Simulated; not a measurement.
# Photoemission of amorphous Al2O3, part 3 of 7

Aim: make a small model of amorphous Al2O3 and see how disorder spreads its core levels and valence spectrum.

DFT, r2SCAN, plane-wave PAW, default files, scalar-relativistic.

So far. Step 3 (Dynamics at 3500 K): Beyond half the shortest lattice vector, 3.8 Å, g(r) counts periodic images.

## (4) Dynamics at 1925 K

A short run with the thermostat set to 1925 K, starting from rest and too brief to equilibrate, lets it settle further; the cutoff and mesh are cut down, since only a plausible structure is wanted.

Input file input.yaml:

```yaml
crystal:
  lattice:
    - [7.5882080952, 0.0, 0.0]
    - [0.0, 7.5882080952, 0.0]
    - [0.0, 0.0, 7.5882080952]
  atoms:
    - { symbol: Al, position: [0.6298465561, 0.7803570766, 0.7062788063] }
    - { symbol: Al, position: [0.1629988475, 0.2519672067, 0.9045186997] }
    - { symbol: Al, position: [0.006509189, 0.8910645981, 0.8428946016] }
    - { symbol: Al, position: [0.4378742002, 0.3467406365, 0.2084843793] }
    - { symbol: Al, position: [0.1869276666, 0.4305081871, 0.5232687455] }
    - { symbol: Al, position: [0.6535691166, 0.9892098287, 0.2962600307] }
    - { symbol: Al, position: [0.1640348621, 0.6044769889, 0.1204418446] }
    - { symbol: Al, position: [0.9921430154, 0.7163706336, 0.500988693] }
    - { symbol: Al, position: [0.5088798321, 0.3489127006, 0.6627352738] }
    - { symbol: Al, position: [0.7297881983, 0.2143818161, 0.9463118093] }
    - { symbol: Al, position: [0.2763060437, 0.8959442469, 0.4691509252] }
    - { symbol: Al, position: [0.6103434081, 0.6300108931, 1.0589363143] }
    - { symbol: Al, position: [0.908028103, 0.2269716126, 0.598679703] }
    - { symbol: Al, position: [0.0597884289, 0.0221639333, 0.1382589301] }
    - { symbol: Al, position: [0.8951203806, 0.2992986833, 0.2484013936] }
    - { symbol: Al, position: [0.4245234508, 0.980071439, 0.0124539472] }
    - { symbol: O, position: [0.1266740625, 0.206556939, 0.547924406] }
    - { symbol: O, position: [0.3828750774, 0.9059524828, 0.2229878912] }
    - { symbol: O, position: [0.411780514, 0.3316400082, 0.4505787537] }
    - { symbol: O, position: [0.8523683227, 0.7722186718, 0.701899215] }
    - { symbol: O, position: [0.5411696938, 0.5736175332, 0.7653536717] }
    - { symbol: O, position: [0.7370983245, 0.7505994467, 0.3049539981] }
    - { symbol: O, position: [0.711587763, 0.4103890034, 0.0859349248] }
    - { symbol: O, position: [0.5962471935, 0.8331057217, -0.0406561863] }
    - { symbol: O, position: [0.6621565877, 0.196908552, 0.7228830525] }
    - { symbol: O, position: [0.9532590254, 0.114372655, 0.8172516122] }
    - { symbol: O, position: [0.0399089143, 0.4282207787, -0.0010161117] }
    - { symbol: O, position: [0.4088219698, 0.551925477, 0.0902819354] }
    - { symbol: O, position: [0.0843546356, 0.9482218148, 0.3716367241] }
    - { symbol: O, position: [0.3320539099, 0.3800667509, 0.7994882172] }
    - { symbol: O, position: [0.4671857734, 0.9081932242, 0.5833578693] }
    - { symbol: O, position: [0.1694944184, 0.7623655361, 0.6305208251] }
    - { symbol: O, position: [-0.1748574434, 0.0796827213, 0.1038222917] }
    - { symbol: O, position: [1.0257783434, 0.7777553409, 0.0442334553] }
    - { symbol: O, position: [0.1919594323, 0.5884257592, 0.3338817161] }
    - { symbol: O, position: [0.2070368473, 0.2189860849, 0.142941037] }
    - { symbol: O, position: [0.7797636483, 0.1613235525, 0.4144460872] }
    - { symbol: O, position: [0.5658133026, 0.1647052933, 0.1179172318] }
    - { symbol: O, position: [0.2477200995, 0.0063828485, 0.8906192986] }
    - { symbol: O, position: [-0.0654192116, 0.4776854755, 0.4992218459] }
kpoints:
  mp_grid: { grid: [1, 1, 1] }
scf:
  occupations: { method: fermi_dirac, width: 0.1 }
  n_extra_bands: 26
hamiltonian:
  xc: r2scan
  pseudopotentials: { kind: paw }
output:
  forces: true
basis:
  ecutwfc: 320
md:
  timestep: 1.5
  n_steps: 120
  ensemble: nvt_langevin
  temperature: 1925
  seed: 2
```

On the command line:

```bash
$ dft run input.yaml --threads 8 --pin off --max-ram 40960MiB --backend cuda --events-out ev --progress --plain --runs-dir out
```

Numbers of over 12 decimals in the logs are rounded to 6 here.

Log:

```text
[...]
Crystal: 40 atoms, lattice volume = 436.936 Å³
Basis set: ecut = 320 eV, 5695 PW (Γ), exchange–correlation on 180×180×180 points (64 copies of the dense FFT grid, shifted against one another)
Bands: 122, of which v1, the nominal top of the filled ones, is band 96 counted from 1 (95 counted from 0)
Symmetry: 1 space group operations
k-points: 1
[...]
SCF iter   1: F=—  HF=-22326.440636 eV  |F-HF|=—  |Δ(HF+E_count)|=         —  Δρ=1.50e-2  dr2=6.58e-1  dr2_τ=2.39e0  ethr=1.77e-3  ⟨swp⟩=5.0  Hψ=498  notcnv=0  defer=15
[...]
SCF iter   2: F=—  HF=-22327.983822 eV  |F-HF|=—  |Δ(HF+E_count)|=    1.54e0  Δρ=9.13e-3  dr2=2.08e-1  dr2_τ=2.73e-2  ethr=3.43e-4  ⟨swp⟩=2.0  Hψ=244  notcnv=0  defer=19
[...]
SCF iter  10: F=-22327.951608 eV  HF=-22327.951608 eV  |F-HF|=4.77e-9  |Δ(HF+E_count)|=   2.23e-8  Δρ=2.33e-6  dr2=2.43e-8  dr2_τ=3.01e-9  ethr=2.08e-11  ⟨swp⟩=4.0  Hψ=389  notcnv=0
SCF 1 converged in 10 iterations: F = -22327.951608 eV  dr2 = 2.43e-8
[...]
md step     0: t =     0.00 fs  T =     0.0 K  F+E_penalty+E_count = -22327.95160847 eV  E_kin = 0.000000 eV  (10 SCF iters)
[...]
SCF 2 converged in 7 iterations: F = -22328.235463 eV  dr2 = 3.39e-8
[...]
SCF 4 converged in 9 iterations: F = -22330.026904 eV  dr2 = 4.13e-9
[...]
SCF 6 converged in 7 iterations: F = -22332.328071 eV  dr2 = 1.74e-8
[...]
SCF 8 converged in 7 iterations: F = -22333.921715 eV  dr2 = 1.03e-8
[...]
SCF 10 converged in 7 iterations: F = -22334.587562 eV  dr2 = 7.62e-9
[...]
SCF 12 converged in 7 iterations: F = -22334.624783 eV  dr2 = 1.10e-8
[...]
SCF 14 converged in 7 iterations: F = -22334.773576 eV  dr2 = 8.19e-9
[...]
SCF 16 converged in 7 iterations: F = -22335.173195 eV  dr2 = 1.20e-8
[...]
SCF 18 converged in 7 iterations: F = -22335.441764 eV  dr2 = 1.43e-8
[...]
SCF 20 converged in 7 iterations: F = -22335.282544 eV  dr2 = 2.01e-8
[...]
SCF 22 converged in 7 iterations: F = -22334.805456 eV  dr2 = 1.90e-8
[...]
SCF 24 converged in 7 iterations: F = -22334.336312 eV  dr2 = 8.89e-9
[...]
SCF 26 converged in 7 iterations: F = -22334.364560 eV  dr2 = 1.67e-8
[...]
SCF 28 converged in 7 iterations: F = -22334.691587 eV  dr2 = 7.63e-9
[...]
SCF 30 converged in 7 iterations: F = -22334.697141 eV  dr2 = 1.17e-8
md step    29: t =    43.50 fs  T =  1906.5 K  F+E_penalty+E_count = -22334.69714131 eV  E_kin = 9.857411 eV  (7 SCF iters)
[...]
SCF 31 converged in 9 iterations: F = -22334.611868 eV  dr2 = 1.75e-8
[...]
md step    30: t =    45.00 fs  T =  1844.5 K  F+E_penalty+E_count = -22334.61186842 eV  E_kin = 9.537041 eV  (9 SCF iters)
[... from here on, the SCF cycles and remarks between the steps are left out ...]
md step    31: t =    46.50 fs  T =  1857.4 K  F+E_penalty+E_count = -22334.48725947 eV  E_kin = 9.603632 eV  (7 SCF iters)
md step    32: t =    48.00 fs  T =  1778.8 K  F+E_penalty+E_count = -22334.36193518 eV  E_kin = 9.196916 eV  (7 SCF iters)
md step    33: t =    49.50 fs  T =  1696.4 K  F+E_penalty+E_count = -22334.26309028 eV  E_kin = 8.770967 eV  (7 SCF iters)
md step    34: t =    51.00 fs  T =  1711.2 K  F+E_penalty+E_count = -22334.21434529 eV  E_kin = 8.847492 eV  (7 SCF iters)
md step    35: t =    52.50 fs  T =  1653.3 K  F+E_penalty+E_count = -22334.23963060 eV  E_kin = 8.548445 eV  (7 SCF iters)
md step    36: t =    54.00 fs  T =  1625.0 K  F+E_penalty+E_count = -22334.33670308 eV  E_kin = 8.401991 eV  (7 SCF iters)
md step    37: t =    55.50 fs  T =  1693.7 K  F+E_penalty+E_count = -22334.46687552 eV  E_kin = 8.757296 eV  (7 SCF iters)
md step    38: t =    57.00 fs  T =  1704.8 K  F+E_penalty+E_count = -22334.54647667 eV  E_kin = 8.814445 eV  (7 SCF iters)
md step    39: t =    58.50 fs  T =  1800.2 K  F+E_penalty+E_count = -22334.55490299 eV  E_kin = 9.307753 eV  (7 SCF iters)
md step    40: t =    60.00 fs  T =  1886.3 K  F+E_penalty+E_count = -22334.48989489 eV  E_kin = 9.752817 eV  (9 SCF iters)
md step    41: t =    61.50 fs  T =  1787.8 K  F+E_penalty+E_count = -22334.33596429 eV  E_kin = 9.243619 eV  (7 SCF iters)
md step    42: t =    63.00 fs  T =  1671.7 K  F+E_penalty+E_count = -22334.15541906 eV  E_kin = 8.643137 eV  (7 SCF iters)
md step    43: t =    64.50 fs  T =  1549.8 K  F+E_penalty+E_count = -22334.06282363 eV  E_kin = 8.013302 eV  (7 SCF iters)
md step    44: t =    66.00 fs  T =  1462.4 K  F+E_penalty+E_count = -22334.12100649 eV  E_kin = 7.560963 eV  (7 SCF iters)
md step    45: t =    67.50 fs  T =  1588.0 K  F+E_penalty+E_count = -22334.33776081 eV  E_kin = 8.210438 eV  (7 SCF iters)
md step    46: t =    69.00 fs  T =  1754.6 K  F+E_penalty+E_count = -22334.64986077 eV  E_kin = 9.072125 eV  (7 SCF iters)
md step    47: t =    70.50 fs  T =  1730.1 K  F+E_penalty+E_count = -22334.96008100 eV  E_kin = 8.945349 eV  (7 SCF iters)
md step    48: t =    72.00 fs  T =  1807.8 K  F+E_penalty+E_count = -22335.21863767 eV  E_kin = 9.347085 eV  (7 SCF iters)
md step    49: t =    73.50 fs  T =  1831.3 K  F+E_penalty+E_count = -22335.39712577 eV  E_kin = 9.468295 eV  (7 SCF iters)
md step    50: t =    75.00 fs  T =  1845.4 K  F+E_penalty+E_count = -22335.43412135 eV  E_kin = 9.541528 eV  (9 SCF iters)
[...]
SCF iter   1: F=—  HF=-22335.320445 eV  |F-HF|=—  |Δ(HF+E_count)|=         —  Δρ=7.07e-4  dr2=1.61e-3  dr2_τ=1.21e-2  ethr=8.43e-6  ⟨swp⟩=5.0  Hψ=316  notcnv=0  defer=20
[...]
SCF iter   7: F=-22335.320800 eV  HF=-22335.320800 eV  |F-HF|=1.84e-9  |Δ(HF+E_count)|=   4.67e-9  Δρ=1.68e-6  dr2=1.05e-8  dr2_τ=9.45e-10  ethr=2.08e-11  ⟨swp⟩=4.0  Hψ=382  notcnv=0
SCF 52 converged in 7 iterations: F = -22335.320800 eV  dr2 = 1.05e-8
[...]
md step    51: t =    76.50 fs  T =  1829.6 K  F+E_penalty+E_count = -22335.32080005 eV  E_kin = 9.459581 eV  (7 SCF iters)
[...]
SCF iter   1: F=—  HF=-22335.135395 eV  |F-HF|=—  |Δ(HF+E_count)|=         —  Δρ=7.51e-4  dr2=2.16e-3  dr2_τ=1.32e-2  ethr=8.36e-6  ⟨swp⟩=4.0  Hψ=353  notcnv=0  defer=20
[...]
SCF iter   2: F=—  HF=-22335.135009 eV  |F-HF|=—  |Δ(HF+E_count)|=   3.86e-4  Δρ=3.44e-4  dr2=4.61e-4  dr2_τ=3.04e-5  ethr=1.12e-6  ⟨swp⟩=2.0  Hψ=204  notcnv=0  defer=20
[...]
SCF iter   4: F=—  HF=-22335.134918 eV  |F-HF|=—  |Δ(HF+E_count)|=   1.71e-4  Δρ=3.58e-5  dr2=4.41e-6  dr2_τ=3.53e-7  ethr=3.08e-8  ⟨swp⟩=2
```

Wall time 26 s (1 × NVIDIA GB200 with 8 threads of Arm Neoverse V2, shared host); peak memory 1.1 GiB.

Rows from the run:

```
time (fs)  T (K)  potential (meV/atom)
      0.0      0                   0.0
     12.0   1581                -160.1
     24.0   1809                -185.2
     36.0   1521                -157.6
     48.0   1779                -160.3
     60.0   1886                -163.5
     72.0   1808                -181.7
     84.0   1696                -147.8
     96.0   2099                -164.9
    108.0   1926                -148.5
    120.0   1977                -137.7
    132.0   1879                -144.2
    144.0   1921                -141.4
    156.0   1915                -131.5
    168.0   2316                -205.1
    180.0   1825                -183.4
```

Mean square displacement at the end: Al 0.30 Å², O 0.32 Å².

Positions (Å) and forces (eV/Å) at 180.0 fs:

```xyz
40
Lattice="7.588 0.000 0.000 0.000 7.588 0.000 0.000 0.000 7.588" Properties=species:S:1:pos:R:3:forces:R:3 pbc="T T T"
Al    4.629    5.999    5.480   -1.808    0.080   -1.150
Al    0.754    1.712    6.696    1.236    0.989   -1.355
Al    0.183    6.534    6.036    1.857    0.386    0.088
Al    3.203    2.096    1.685    1.676    1.098   -2.251
Al    1.184    3.088    3.734    0.734   -1.519    0.407
Al    4.500    6.937    2.646    0.110   -0.795    0.557
Al    1.490    4.439    0.723   -3.029    1.867   -1.088
Al    6.968    5.216    3.498    1.598    2.804   -0.125
Al    3.450    3.056    5.165   -0.954   -3.483   -1.952
Al    5.579    1.646    7.088   -0.052    2.220    0.086
Al    2.053    6.323    3.584   -3.122   -0.110   -2.177
Al    4.475    4.969    8.370   -1.057   -1.334   -0.249
Al    6.098    1.771    3.848   -0.273   -2.182    2.851
Al    0.485    0.379    1.695   -4.062   -0.476    3.109
Al    6.917    3.042    1.668   -0.698    1.383   -3.563
Al    2.858    7.439   -0.138    2.475   -0.485    3.774
O     0.508    1.411    3.410   -1.236    0.769   -1.016
O     3.194    6.329    1.652   -0.353   -0.109    0.599
O     2.975    2.850    3.259   -0.080   -0.111    1.209
O     6.261    6.170    5.022    0.014   -1.020   -0.545
O     3.927    4.484    5.740    0.487    1.207   -1.481
O     5.575    5.525    2.359   -1.207   -0.226   -0.590
O     5.410    3.439    0.493    1.627    0.508    1.858
O     4.236    6.316   -0.502    0.820    1.193    2.123
O     4.882    1.981    5.214    0.828    0.531    0.907
O     6.798    0.740    6.209    3.122   -0.038   -0.015
O     0.240    3.292    0.022    2.556   -0.300    0.753
O     3.008    3.789    0.722    1.472   -1.000    0.790
O     0.322    6.654    2.684    0.710   -0.721    0.810
O     1.621    2.832    5.450    0.646   -0.658    0.552
O     3.472    7.094    4.125    1.841   -2.639    1.388
O     0.913    5.493    4.590    0.581   -0.754    3.009
O    -0.778    1.416    1.047   -0.267   -1.968   -0.470
O     8.467    6.020    0.135   -0.572    0.284   -1.688
O     1.018    4.385    2.445   -1.420   -2.272   -0.831
O     1.869    0.945    1.111    3.698    2.165   -1.716
O     5.039    0.905    2.804    0.590    2.091   -0.956
O     4.061    1.313    0.123   -2.818   -1.479    1.677
O     1.884    0.151    6.170   -4.178    1.655   -1.962
O    -0.774    3.338    3.619   -1.491    2.449   -1.368
```

The pair distribution g(r) has structure finer than the step of the table below, so its rows give means over 0.2 Å, whole bins alone (the curve runs from 0.0332 to 5.28 Å). Peaks (Å: height): O–O 2.62: 2.25, 2.89: 2.42, 3.02: 1.84, 3.75: 1.21, 4.95: 1.38; O–Al 1.76: 5.23, 4.42: 1.84; Al–Al 2.89: 2.45, 3.09: 3.11, 3.22: 2.71, 4.75: 1.32, 5.15: 1.62.

From the last frames. Table of pair distribution g(r) by r; means over each step:

```
r (Å)      O–O     O–Al   Al–Al
  1.2        0        0       0
  1.4        0  0.00638       0
  1.6        0     1.43       0
  1.8        0     4.74       0
  2.0  0.00207     2.62       0
  2.2    0.236    0.667       0
  2.4     1.22    0.277  0.0197
  2.6     1.98    0.376   0.483
  2.8     1.99    0.291    1.80
  3.0     1.68    0.291    2.19
  3.2     1.05    0.510    2.44
  3.4    0.810    0.924    1.36
  3.6    0.915     1.14   0.852
  3.8    0.972     1.43   0.739
  4.0    0.664     1.15   0.691
  4.2    0.619     1.38   0.462
  4.4    0.666     1.52   0.678
  4.6    0.870     1.18   0.676
  4.8     1.11    0.950    1.08
  5.0     1.32    0.758   0.969
```

Beyond half the shortest lattice vector, 3.8 Å, g(r) counts periodic images.

Numbers from this step:

```
free energy       : -22335.2884 eV
Fermi energy      : 6.951 eV
gap by band count : 2.846 eV
```

(Part 3 of 7 ends here.)

[Logs are printed without paths, hosts, clocks, repeated set-up lines and the standing remarks that a program may print on its own settings, such as how far it seeks lower states.]

[Hosts, paths, dates, database ids (printed as entryN), source tags and the programs' standing remarks are cut or masked in the printed files.]

[Maps of the electrostatic potential energy from the program leave out the sawtooth potential of an applied field or a dipole correction, so their vacuum need not be flat; work functions include it.]
